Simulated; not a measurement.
**Magnetic state of 1 ML Co on Re(0001), fcc site, 1 substrate layers from several starts**

A self-consistent run ends on one state, which hangs on the start. Several orders of 1 ML Co on Re(0001), fcc site, 1 substrate layers are therefore started and their energies compared.

Calculated with an electronic-structure code; PBE; plane-wave spin-polarised DFT, collinear, PAW, relaxation of atoms; PAW set soft_1.

## (1) The structure

The cell holds 2 atoms: 1 Re and 1 Co. Its edges and angles: a = 2.761 Å, b = 2.761 Å, c = 16.092 Å, α = 90.0°, β = 90.0°, γ = 120.0°. pseudomorphic film on the measured substrate lattice, hard-sphere layer spacings, unrelaxed, 14 A of vacuum. Vacuum lies along c.

## (2) Coarse relaxation

The free atoms are relaxed at fixed cell.

The input, input.yaml:

```yaml
crystal:
  lattice:
    - [2.7608, 0.0, 0.0]
    - [-1.3804, 2.390923, 0.0]
    - [0.0, 0.0, 16.092446]
  atoms:
    - { symbol: Re, position: [0.0, 0.0, 0.434987] }
    - { symbol: Co, position: [0.666667, 0.333333, 0.565013], spin: 2.0 }
magnetization:
  spin_polarized: true
kpoints:
  mp_grid: { grid: [10, 10, 1] }
hamiltonian:
  xc: pbe
  pseudopotentials: { kind: paw, paw: { folder: soft_1 } }
scf:
  occupations: { method: fermi_dirac, width: 0.15 }
  lower_state_search: "off"
relax:
  adjacent_minimum: "off"
  f_tol: 0.05
  max_steps: 40
```

The run is started by

```sh
dft run input.yaml --threads 4 --pin off --max-ram 8192MiB --backend cpu --events-out ev --progress --plain --runs-dir out
```

Numbers of over 12 decimals in the logs are rounded to 6 here.

What it wrote:

```text
Warning: the atoms were moved onto the symmetric positions of the space group found under crystal.symmetry.tolerance 1.0e-5 (fractional; no operation is sought that the atoms, as they stand in a round, miss by more than twice it, and no atom is moved by as much as it), and the run uses the moved positions. Before a round's move an operation carried an atom to 1.38e-6 Å from where it should land, the largest such dist [...]
band count auto-derived: 22 (N_el = 32.0; filled up to band 16; 21 by the electrons, moments and atoms)
Engine: dft, aarch64-unknown-linux-gnu
Pseudopotentials: kind: paw
Pseudopotential: Re, paw, valence charge 15, recommended cutoff 420 eV (normal), soft_1/Re.paw
Pseudopotential: Co, paw, valence charge 17, recommended cutoff 420 eV (normal), soft_1/Co.paw
Functional definition: PBE
  parameter kappa = 0.804
  parameter beta = 0.066725
  exchange = pbe_x(kappa = kappa, mu = beta*pi^2/3)
  correlation = pbe_c(beta = beta)
Crystal: 2 atoms, lattice volume = 106.224 Å³
Basis set: ecut = 420 eV, 2087 PW (Γ), exchange–correlation on 40×40×216 points (8 copies of the dense FFT grid, shifted against one another)
Bands: 22, of which v1, the nominal top of the filled ones, is band 16 counted from 1 (15 counted from 0)
Symmetry: 6 space group operations
Space group: P3m1 (ITA 156), of the structure as read, at distance tolerance 4.7e-5 Å
Magnetic group: BNS 156.49 (UNI 1279), of the structure as read, at distance tolerance 4.7e-5 Å
k-points: 14 of 100 (time reversal used)
Non-local potential: Re, projectors of the file, l = 0: 3, l = 1: 2, l = 2: 2, l = 3: 1
Non-local potential: Co, projectors of the file, l = 0: 3, l = 1: 2, l = 2: 3, l = 3: 1
PAW form: soft (Blöchl's): semilocal exchange-correlation on the pseudo side does not see the compensation charge
PAW one-centre angular grid: Re, 590 points (default); XC on 64 Gauss nodes
PAW one-centre angular grid: Co, 590 points (default); XC on 64 Gauss nodes
Initial density: superposition of atomic densities (neutral atoms: chi_scale 0, normalization atom)
Starting moments: Σ|m| = 2 μB on 1 of 2 sites
Initial wavefunctions: pseudopotential atomic-orbital guess
Functional: x = pbe(κ = 0.804, μ = 0.219515), c = pbe(β = 0.066725)
SCF iter   1: F=—  HF=-15994.565165 eV  |F-HF|=—  |Δ(HF+E_count)|=         —  Δρ=1.03e-1 (↑2.72e-2 ↓1.03e-1)  dr2=2.90e1  dr2_m=1.75e0  M=0.925 μB ∫|m|=0.997 μB  β_m=0.30  ethr=3.10e-3  ⟨swp⟩=7.7  Hψ=3357  notcnv=0
preconditioner: auto → LDOS  [metal: Δε(μ)=0.058 eV  Ē_g=6.568 eV  σ=0.150 eV  W_gap=0.10  n_scr=10 (ndim 8)  ℏωp=14.4 eV  f_vac=0.617  D(μ)=2.80/eV (n_scr^D=10)]
spin=Collinear: LDOS preconditioning applied to the charge; magnetization (m = ρ↑ − ρ↓) channel mixes plain (no charge-response kernel on spin).
SCF iter   2: F=—  HF=-15993.785232 eV  |F-HF|=—  |Δ(HF+E_count)|=   7.80e-1  Δρ=7.11e-2 (↑2.36e-2 ↓7.11e-2)  dr2=1.94e1  dr2_m=6.73e-1  M=0.951 μB ∫|m|=1.047 μB  β_m=0.30  ethr=3.10e-3  ⟨swp⟩=2.8  Hψ=1192  notcnv=0
SCF iter   3: F=—  HF=-15993.155843 eV  |F-HF|=—  |Δ(HF+E_count)|=   6.29e-1  Δρ=1.95e-2 (↑1.18e-2 ↓1.95e-2)  dr2=4.54e0  dr2_m=3.74e-2  M=1.128 μB ∫|m|=1.297 μB  β_m=0.30  ethr=3.10e-3  ⟨swp⟩=3.9  Hψ=1186  notcnv=0
SCF iter   4: F=—  HF=-15993.054200 eV  |F-HF|=—  |Δ(HF+E_count)|=   1.02e-1  Δρ=8.72e-3 (↑8.72e-3 ↓4.29e-3)  dr2=1.10e-1  dr2_m=1.90e-2  M=1.250 μB ∫|m|=1.467 μB  β_m=1.00  ethr=3.10e-3  ⟨swp⟩=2.2  Hψ=979  notcnv=0
SCF iter   5: F=—  HF=-15993.067583 eV  |F-HF|=—  |Δ(HF+E_count)|=   1.34e-2  Δρ=9.32e-3 (↑2.69e-3 ↓9.32e-3)  dr2=1.02e-1  dr2_m=2.05e-2  M=1.282 μB ∫|m|=1.599 μB  β_m=1.00  ethr=3.45e-4  ⟨swp⟩=2.0  Hψ=967  notcnv=0
SCF iter   6: F=—  HF=-15993.073971 eV  |F-HF|=—  |Δ(HF+E_count)|=   6.39e-3  Δρ=1.34e-3 (↑1.12e-3 ↓1.34e-3)  dr2=3.67e-3  dr2_m=1.10e-4  M=1.265 μB ∫|m|=1.612 μB  β_m=0.30  ethr=3.18e-4  ⟨swp⟩=1.9  Hψ=692  notcnv=0
[...]
SCF iter  10: F=—  HF=-15993.098035 eV  |F-HF|=—  |Δ(HF+E_count)|=   1.83e-3  Δρ=5.57e-4 (↑5.57e-4 ↓1.36e-4)  dr2=6.73e-4  dr2_m=9.46e-5  M=1.295 μB ∫|m|=1.670 μB  β_m=1.00  ethr=5.42e-7  ⟨swp⟩=2.0  Hψ=999  notcnv=0
SCF iter  11: F=—  HF=-15993.099366 eV  |F-HF|=—  |Δ(HF+E_count)|=   1.33e-3  Δρ=9.33e-4 (↑4.07e-4 ↓9.33e-4)  dr2=6.51e-4  dr2_m=4.26e-4  M=1.307 μB ∫|m|=1.685 μB  β_m=1.00  ethr=5.42e-7  ⟨swp⟩=2.0  Hψ=882  notcnv=0
SCF iter  12: F=—  HF=-15993.099917 eV  |F-HF|=—  |Δ(HF+E_count)|=   5.51e-4  Δρ=4.99e-4 (↑2.25e-4 ↓4.99e-4)  dr2=1.87e-4  dr2_m=1.24e-4  M=1.313 μB ∫|m|=1.693 μB  β_m=1.00  ethr=5.42e-7  ⟨swp⟩=1.6  Hψ=703  notcnv=0
SCF iter  13: F=—  HF=-15993.100525 eV  |F-HF|=—  |Δ(HF+E_count)|=   6.08e-4  Δρ=3.12e-4 (↑2.36e-4 ↓3.12e-4)  dr2=1.13e-5  dr2_m=7.25e-5  M=1.318 μB ∫|m|=1.699 μB  β_m=0.30  ethr=5.42e-7  ⟨swp⟩=1.6  Hψ=706  notcnv=0
Mixer restart at iter 13: flushing history
spin-set hold released at iteration 13 (site moments contracting): the magnetisation degrees of freedom join the quasi-Newton model from the next iteration; the mixer history was flushed
SCF iter  14: F=—  HF=-15993.101131 eV  |F-HF|=—  |Δ(HF+E_count)|=   6.06e-4  Δρ=6.17e-4 (↑3.55e-4 ↓6.17e-4)  dr2=1.62e-4  dr2_m=2.28e-4  M=1.323 μB ∫|m|=1.705 μB  β_m=0.65  ethr=3.53e-8  ⟨swp⟩=4.4  Hψ=1894  notcnv=0
SCF iter  15: F=—  HF=-15993.101764 eV  |F-HF|=—  |Δ(HF+E_count)|=   6.32e-4  Δρ=9.53e-4 (↑4.92e-4 ↓9.53e-4)  dr2=6.07e-4  dr2_m=5.00e-4  M=1.333 μB ∫|m|=1.717 μB  β_m=0.21  ethr=3.53e-8  ⟨swp⟩=2.5  Hψ=1141  notcnv=0
SCF iter  16: F=—  HF=-15993.101639 eV  |F-HF|=—  |Δ(HF+E_count)|=   1.24e-4  Δρ=3.65e-4 (↑1.00e-4 ↓3.65e-4)  dr2=9.97e-5  dr2_m=5.11e-5  M=1.335 μB ∫|m|=1.720 μB  β_m=0.47  ethr=3.53e-8  ⟨swp⟩=2.0  Hψ=1077  notcnv=0
SCF iter  17: F=—  HF=-15993.102033 eV  |F-HF|=—  |Δ(HF+E_count)|=   3.94e-4  Δρ=9.51e-5 (↑6.15e-5 ↓9.51e-5)  dr2=3.36e-6  dr2_m=5.05e-6  M=1.351 μB ∫|m|=1.741 μB  β_m=0.68  ethr=3.53e-8  ⟨swp⟩=5.1  Hψ=2142  notcnv=0
SCF iter  18: F=-15993.102059 eV  HF=-15993.102066 eV  |F-HF|=7.18e-6  |Δ(HF+E_count)|=   3.31e-5  Δρ=6.11e-5 (↑5.71e-5 ↓6.11e-5)  dr2=1.19e-5  dr2_m=9.13e-8  M=1.354 μB ∫|m|=1.744 μB  ethr=1.05e-8  ⟨swp⟩=2.5  Hψ=2068  notcnv=0
SCF 1 converged in 18 iterations: F = -15993.102059 eV  dr2 = 1.19e-5
[...]
relax step   1: F+E_penalty+E_count = -15993.10205903 eV  Δ(F+E_penalty+E_count) = +0.000e0 eV  max|allowed force component| = 1.438e0 eV/Å  Δτ_max = 0.0000 Å  (18 SCF iters, dr2 threshold 6.25e-5 eV, accepted)
[...]
relax step   2: F+E_penalty+E_count = -15993.27346162 eV  Δ(F+E_penalty+E_count) = -1.714e-1 eV  max|allowed force component| = 1.230e-1 eV/Å  Δτ_max = 0.1132 Å  (9 SCF iters, dr2 threshold 1.00e-4 eV, accepted)
[...]
relax step   3: F+E_penalty+E_count = -15993.27424074 eV  Δ(F+E_penalty+E_count) = -7.791e-4 eV  max|allowed force component| = 2.390e-3 eV/Å  Δτ_max = 0.0065 Å  (9 SCF iters, accepted)
SCF converged after 9 iterations
Magnetization: 1.0097 μB (16.5049 up, 15.4951 down)
Absolute magnetization: 1.2683 μB (∫|ρ↑−ρ↓|, with the PAW one-centre terms)
Spin contamination: 0.0949 ħ² per cell (⟨S²⟩ above its minimum at these occupations)
Per-site moments (μB) at R_I (Å): [(-0.031821, 1.016429), (1.083849, 1.016429)]
Free energy (F): -15993.274241 eV
Harris-Foulkes:  -15993.274241 eV  (|F-HF|=4.01e-8)
Internal energy: -15993.084887 eV  (E = F + TS)
E sigma→0 (E₀):  -15993.179564 eV
Entropy (-TS):   -0.189353 eV (-94.677 meV/atom)
Fermi energy:    1.739414 eV
--- Per-component energies (eV) ---
  E_band       = -933.491825
  E_kinetic    = 808.570626
  E_local      = -26738.604453  (includes V_loc(G=0)·N_el)
  E_nonlocal   = 518.526358
  E_hartree    = 12795.783557
  E_xc         = -444.305289
  E_vxc        = -402.724961  (∫ρ·V_xc dr)
  E_paw        = -10278.763529  (= ΣΔE_a)
  E_vpaw       = -710.822237  (= ΣTr[D̂ρ^β])
  E_aug_tail   = 0.000042  (compensation charges beyond the density's cutoff)
  E_ewald      = 7345.707800
  E_smearing   = -0.189353  (= −TS)
  E_closure    = -0.000000  (closes the sum)
  Σ components = -15993.274241   (vs F -15993.274241, Δ=0.00e0)
--- Forces (eV/Å), atoms counted from 1 ---
  atom   1  Re     0.00000000    -0.00000000     0.00237857
  atom   2  Co     0.00000000     0.00000000    -0.00240227
  max |Σ_I F_I| component: 2.37e-5 eV/Å
--- Relaxed structure (3 steps of the walk, 3 accepted, 0 SCFs on fresh bases) ---
  F+E_penalty+E_count = -15993.27424074 eV   max|allowed force component| = 2.390e-3 eV/Å
  atoms:
    - { symbol: Re, position: [-1.7073787923442626e-17, -1.8503699430566205e-17, 0.441616] }
    - { symbol: Co, position: [0.666667, 0.333333, 0.558384] }
```

The job ended after 7 s (4 threads of Arm Neoverse V1, shared host; peak memory 0.42 GiB; 24 s of CPU time).

The steps of the relaxation:

```tsv
step	energy less that of the first step (eV)	largest force component (eV/Å)
1	0.0000	1.4376
2	-0.1714	0.1230
3	-0.1722	0.0024
```

The run keeps the 6 symmetry operations that it works with, so distortions that break them were not tested.

The atoms that moved most (Å):

```tsv
atom	dx	dy	dz	length
Re1	0.000	0.000	0.107	0.107
Co2	0.000	0.000	-0.107	0.107
```

The relaxed structure:

```
Re Co
1.0
     2.76080    0.00000    0.00000
    -1.38040    2.39092    0.00000
     0.00000    0.00000   16.09245
Re Co
1 1
Direct
  0.00000 0.00000 0.44162
  0.66667 0.33333 0.55838
```

The relaxation ends 86 meV an atom lower, with a largest force component of 0.0024 eV/Å.

## (3) Relaxation

The relaxation goes on from the geometry reached so far.

input.yaml, the sections that differ from step 2:

```yaml
crystal:
  lattice:
    - [2.76080004, 0.0, 0.0]
    - [-1.38040002, 2.39092297, 0.0]
    - [0.0, 0.0, 16.092446]
  atoms:
    - { symbol: Re, position: [0.0, 0.0, 0.44161589] }
    - { symbol: Co, position: [0.66666667, 0.33333333, 0.55838411], spin: 2.0 }
kpoints:
  mp_grid: { grid: [14, 14, 1] }
relax:
  adjacent_minimum: "off"
  f_tol: 0.01
  max_steps: 60
# magnetization, hamiltonian, scf: as in step 2
```

What it wrote:

```text
[...]
Crystal: 2 atoms, lattice volume = 106.224 Å³
Basis set: ecut = 420 eV, 2087 PW (Γ), exchange–correlation on 40×40×216 points (8 copies of the dense FFT grid, shifted against one another)
Bands: 22, of which v1, the nominal top of the filled ones, is band 16 counted from 1 (15 counted from 0)
[... 1 set-up line as in the run before ...]
[...]
k-points: 24 of 196 (time reversal used)
[...]
Starting moments: Σ|m| = 2 μB on 1 of 2 sites
[...]
SCF iter   1: F=—  HF=-15994.855449 eV  |F-HF|=—  |Δ(HF+E_count)|=         —  Δρ=9.96e-2 (↑2.34e-2 ↓9.96e-2)  dr2=2.46e1  dr2_m=1.91e0  M=0.869 μB ∫|m|=0.945 μB  β_m=0.30  ethr=3.10e-3  ⟨swp⟩=7.9  Hψ=6059  notcnv=0
[...]
SCF iter  15: F=-15993.273436 eV  HF=-15993.273436 eV  |F-HF|=1.16e-7  |Δ(HF+E_count)|=   4.14e-7  Δρ=1.22e-5 (↑5.23e-6 ↓1.22e-5)  dr2=1.39e-7  dr2_m=4.99e-8  M=1.002 μB ∫|m|=1.261 μB  ethr=4.18e-9  ⟨swp⟩=3.0  Hψ=3684  notcnv=0
SCF 1 converged in 15 iterations: F = -15993.273436 eV  dr2 = 1.39e-7
[...]
relax step   1: F+E_penalty+E_count = -15993.27343584 eV  Δ(F+E_penalty+E_count) = +0.000e0 eV  max|allowed force component| = 4.851e-3 eV/Å  Δτ_max = 0.0000 Å  (15 SCF iters, dr2 threshold 2.50e-6 eV, accepted)
[...]
SCF 2 converged in 4 iterations: F = -15993.273436 eV  dr2 = 1.97e-9
relax step   2: F+E_penalty+E_count = -15993.27343598 eV  Δ(F+E_penalty+E_count) = -1.427e-7 eV  max|allowed force component| = 4.864e-3 eV/Å  Δτ_max = 0.0000 Å  (4 SCF iters, accepted)
SCF converged after 4 iterations
Magnetization: 1.0014 μB (16.5007 up, 15.4993 down)
Absolute magnetization: 1.2638 μB (∫|ρ↑−ρ↓|, with the PAW one-centre terms)
[...]
Per-site moments (μB) at R_I (Å): [(-0.035154, 1.016429), (1.080289, 1.016429)]
Free energy (F): -15993.273436 eV
[...]
Internal energy: -15993.085293 eV  (E = F + TS)
E sigma→0 (E₀):  -15993.179365 eV
Entropy (-TS):   -0.188143 eV (-94.071 meV/atom)
Fermi energy:    1.735792 eV
[...]
--- Forces (eV/Å), atoms counted from 1 ---
  atom   1  Re     0.00000000     0.00000000     0.00484723
  atom   2  Co     0.00000000    -0.00000000    -0.00488005
  max |Σ_I F_I| component: 3.28e-5 eV/Å
--- Relaxed structure (2 steps of the walk, 2 accepted, 0 SCFs on fresh bases) ---
  F+E_penalty+E_count = -15993.27343598 eV   max|allowed force component| = 4.864e-3 eV/Å
  atoms:
    - { symbol: Re, position: [1.850371700815422e-17, -1.8503717008154228e-17, 0.441616] }
    - { symbol: Co, position: [0.666667, 0.333333, 0.558384] }
```

Wall time 6.2 s (4 threads); peak memory 0.47 GiB; 23 s of CPU time.

Hardly anything moved in the relaxation; the energy changed by under 0.2 meV an atom.

## (4) Order 1, typed as ferro +

A self-consistent run from these starting moments shows which magnetic state they lead to.

All moments start parallel, the simplest order.

Changes to input.yaml since step 3:

```diff
@@ -18,5 +18,6 @@
   lower_state_search: "off"
-relax:
-  adjacent_minimum: "off"
-  f_tol: 0.01
-  max_steps: 60
+checkpoint:
+  write: ground.run
+  compress: false
+  write_wavefunctions: false
+  write_every: 100000
```

What it wrote:

```text
[...]
Crystal: 2 atoms, lattice volume = 106.224 Å³
Basis set: ecut = 420 eV, 2087 PW (Γ)
Bands: 22, of which v1, the nominal top of the filled ones, is band 16 counted from 1 (15 counted from 0)
[... 1 set-up line as in the run before ...]
[...]
k-points: 24 of 196 (time reversal used)
[...]
Starting moments: Σ|m| = 2 μB on 1 of 2 sites
[...]
SCF iter   1: F=—  HF=-15994.855454 eV  |F-HF|=—  |Δ(HF+E_count)|=         —  Δρ=9.96e-2 (↑2.34e-2 ↓9.96e-2)  dr2=2.46e1  dr2_m=1.91e0  M=0.869 μB ∫|m|=0.945 μB  β_m=0.30  ethr=3.10e-3  ⟨swp⟩=7.9  Hψ=6066  notcnv=0
[...]
SCF iter  16: F=-15993.273437 eV  HF=-15993.273437 eV  |F-HF|=1.38e-9  |Δ(HF+E_count)|=   2.34e-7  Δρ=2.50e-6 (↑2.40e-6 ↓2.50e-6)  dr2=1.07e-8  dr2_m=3.27e-9  M=1.001 μB ∫|m|=1.260 μB  ethr=3.13e-10  ⟨swp⟩=2.8  Hψ=2263  notcnv=0
SCF 1 converged in 16 iterations: F = -15993.273437 eV  dr2 = 1.07e-8
[...]
SCF converged after 16 iterations
Magnetization: 1.0013 μB (16.5006 up, 15.4994 down)
Absolute magnetization: 1.2635 μB (∫|ρ↑−ρ↓|, with the PAW one-centre terms)
[...]
Per-site moments (μB) at R_I (Å): [(-0.035098, 1.016429), (1.080128, 1.016429)]
Free energy (F): -15993.273437 eV
[...]
Internal energy: -15993.085288 eV  (E = F + TS)
E sigma→0 (E₀):  -15993.179363 eV
Entropy (-TS):   -0.188149 eV (-94.075 meV/atom)
Fermi energy:    1.735832 eV
[...]
```

It took 4.7 s on 4 threads; peak memory 0.44 GiB; 16 s of CPU time.

Site moment by atom:

```tsv
atom	site moment (μB)
Re1	-0.04
Co2	1.08
```

The run ends ferromagnetic, with moments up to 1.08 μB.

## (5) Start 2: antiferro q=(0,1/2,0) +−

Wavevectors q are in fractions of the reciprocal vectors of the first cell as typed.

Now an order with opposed moments, at the same cutoff and smearing.

This order needs a doubled cell of 4 atoms.

input.yaml, the sections that differ from step 4:

```yaml
crystal:
  lattice:
    - [2.76080004, 0.0, 0.0]
    - [-2.76080004, 4.78184594, 0.0]
    - [0.0, 0.0, 16.092446]
  atoms:
    - { symbol: Re, position: [0.0, 0.0, 0.44161589] }
    - { symbol: Re, position: [0.0, 0.5, 0.44161589] }
    - { symbol: Co, position: [0.66666667, 0.166666665, 0.55838411], spin: 2.0 }
    - { symbol: Co, position: [0.66666667, 0.666666665, 0.55838411], spin: -2.0 }
kpoints:
  mp_grid: { grid: [14, 7, 1] }
# magnetization, hamiltonian, scf, checkpoint: as in step 4
```

What it wrote:

```text
[...]
Crystal: 4 atoms, lattice volume = 212.448 Å³
Basis set: ecut = 420 eV, 4155 PW (Γ)
Bands: 42, of which v1, the nominal top of the filled ones, is band 32 counted from 1 (31 counted from 0)
Symmetry: 2 space group operations
[...]
k-points: 32 of 98 (time reversal used)
[...]
Starting moments: Σ|m| = 4 μB on 2 of 4 sites
Starting magnetic order: antiferromagnet; a translation exchanges its spin sublattices: spin-degenerate at every k-point
[...]
SCF iter   1: F=—  HF=-31989.721073 eV  |F-HF|=—  |Δ(HF+E_count)|=         —  Δρ=7.42e-2 (↑7.42e-2 ↓7.42e-2)  dr2=5.03e1  dr2_m=4.13e0  M=0.000 μB ∫|m|=1.803 μB  β_m=0.30  ethr=3.10e-3  ⟨swp⟩=9.5  Hψ=7100  notcnv=0
[...]
SCF iter  18: F=-31986.510671 eV  HF=-31986.510671 eV  |F-HF|=1.65e-8  |Δ(HF+E_count)|=   1.79e-7  Δρ=1.22e-6 (↑1.22e-6 ↓1.22e-6)  dr2=7.37e-9  dr2_m=1.66e-9  M=0.000 μB ∫|m|=2.123 μB  ethr=8.35e-11  ⟨swp⟩=1.0  Hψ=3791  notcnv=0
SCF 1 converged in 18 iterations: F = -31986.510671 eV  dr2 = 7.37e-9
[...]
SCF converged after 18 iterations
Magnetization: 0.0000 μB (32.0000 up, 32.0000 down)
Absolute magnetization: 2.1296 μB (∫|ρ↑−ρ↓|, with the PAW one-centre terms)
[...]
Per-site moments (μB) at R_I (Å): [(0.033612, 1.016429), (-0.033612, 1.016429), (0.902285, 1.016429), (-0.902285, 1.016429)]
Free energy (F): -31986.510671 eV
[...]
Internal energy: -31986.099659 eV  (E = F + TS)
E sigma→0 (E₀):  -31986.305165 eV
Entropy (-TS):   -0.411012 eV (-102.753 meV/atom)
Fermi energy:    1.739619 eV
[...]
```

The job ended after 11 s (4 threads; peak memory 0.69 GiB; 42 s of CPU time).

Site moment by atom:

```tsv
atom	site moment (μB)
Re1	0.034
Re2	-0.034
Co3	0.902
Co4	-0.902
```

The run ends antiferromagnetic, with moments up to 0.902 μB, 9.05 meV an atom above the first run in free energy.

## (6) Ranking

Lowest of the starts tried; no proof of the ground state. Ranking, by row:

```tsv
typed order	final state	order kept	energy over the lowest (meV an atom)	energy (meV a magnetic atom)	largest moment (μB)	net moment (μB a cell)	atoms
ferro +	ferromagnetic	yes	0	0	1.08	1.001	2
antiferro q=(0,1/2,0) +-	antiferromagnetic	yes	9.051	18.1	0.902	0	4
```

## (7) Outcome

- lowest state found: ferromagnetic (typed ferro +)
- largest site moment in that state: 1.08 μB
- net moment a cell in that state: 1 μB
- next state: antiferromagnetic, 18.1 meV a magnetic atom higher

What this shows: Of the runs that finished, the ferromagnetic state from the start «ferro +» lies lowest, with moments up to 1.08 μB, 18 meV a magnetic atom below the next, an antiferromagnetic state. These are free energies at a smearing of 0.15 eV; extrapolated to zero width the step to the next state is 26.8 meV a magnetic atom.

**Limits.** Only free energies at a smearing of 0.15 eV are compared; with states at the Fermi level the differences shift at zero width. Only 2 distinct collinear end states were compared; further patterns, canted and longer-period orders are not in the ranking. The program's own search for lower states was off in the run that this rests on.

[Logs and program files are shortened in this print: banners, set-up blocks, solver, clock and traceback lines can be left out without a mark of their own.]

[Logs are printed without paths, hosts, clocks, repeated set-up lines and the standing remarks that a program may print on its own settings, such as how far it seeks lower states.]

[Hosts, paths, dates, database ids (printed as entryN), source tags and the programs' standing remarks are cut or masked in the printed files.]

[Where a cell is said to come from a database of computed structures, the database is the Materials Project.]
